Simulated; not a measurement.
# puckered SnS bilayer, AB: gap against applied field, fitted and tested on a withheld row

System: puckered SnS bilayer, AB, 4 Sn and 4 S in the cell. Cell as run: a = 4.178, b = 4.042, c = 26.538 Å, angles 90.0, 90.0, 90.0°, 8 atoms. From the study “Puckered SnS bilayer (AB) in a perpendicular field”.

Method: plane-wave DFT, PBE-D3(BJ), built-in PAW; response to a field along the normal, atoms held. The program's warnings: xc potential rough in thin density. Semilocal functionals give gaps that are too small, and excitons are not included. Spin-orbit coupling is left out, which matters for the bands of elements this heavy.

The smaller of the gaps on the path and on the k-mesh, counted as 0 under 0.03 eV.

The table, with one value held back:

```csv
applied field (V/Å),gap (eV)
-0.4,1.0945
-0.3,?
-0.2,1.1355
-0.1,1.1455
-0.05,1.1480
0,1.1488
0.05,1.1480
0.1,1.1455
0.2,1.1355
0.3,1.1186
0.4,1.0945
```

Q: What gap should the row at applied field = -0.3 V/Å hold? Fit a suitable law to the other rows.

**Law.** A field shifts band edges to first order where they sit on different layers and to second order through mixing, so the gap is fitted as a parabola in the field. In symbols, E_g = c0 + c1 F + c2 F², with gap in eV.

**Fit.** Least squares on 10 rows gives c0 = 1.14892, c1 = 1.3851e-4 and c2 = -0.339574.

```csv
applied field (V/Å),computed,fit,computed − fit
-0.4,1.0945,1.09453,-0.00003
-0.2,1.1355,1.13531,0.00019
-0.1,1.1455,1.14551,-0.00001
-0.05,1.1480,1.14806,-0.00006
0,1.1488,1.14892,-0.00012
0.05,1.1480,1.14808,-0.00008
0.1,1.1455,1.14554,-0.00004
0.2,1.1355,1.13536,0.00014
0.3,1.1186,1.11840,0.00020
0.4,1.0945,1.09464,-0.00014
```

The linear term is 1.4e-4 eV per V/Å and the quadratic one -0.34 eV per (V/Å)².

**Prediction.** At applied field = -0.3 V/Å the law predicts 1.11832 eV. The computed value is 1.1186 eV, 0.00028 above the prediction (under 0.1 % of it). The row lies between fitted rows, so this is an interpolation. The miss is 2.4 times the rms residual of the fit, 0.00012.

Measured cost of this study's runs, whether or not they are used above (PBE-D3(BJ), SnS, 8 atoms, k-mesh 10×12×1, cutoff 420 eV), all on 4 threads of Intel Xeon Platinum 8488C (Sapphire Rapids), shared host:

| run | runs | wall time |
| --- | --- | --- |
| SCF, bands and DOS | 1 | 48 s |
| SCF and bands | 10 | 32 to 42 s each |

[Logs are printed without paths, hosts, clocks, repeated set-up lines and the standing remarks that a program may print on its own settings, such as how far it seeks lower states.]

[Hosts, paths, dates, database ids (printed as entryN), source tags and the programs' standing remarks are cut or masked in the printed files.]

[Maps of the electrostatic potential energy from the program leave out the sawtooth potential of an applied field or a dipole correction, so their vacuum need not be flat; planar profiles and work functions include it.]
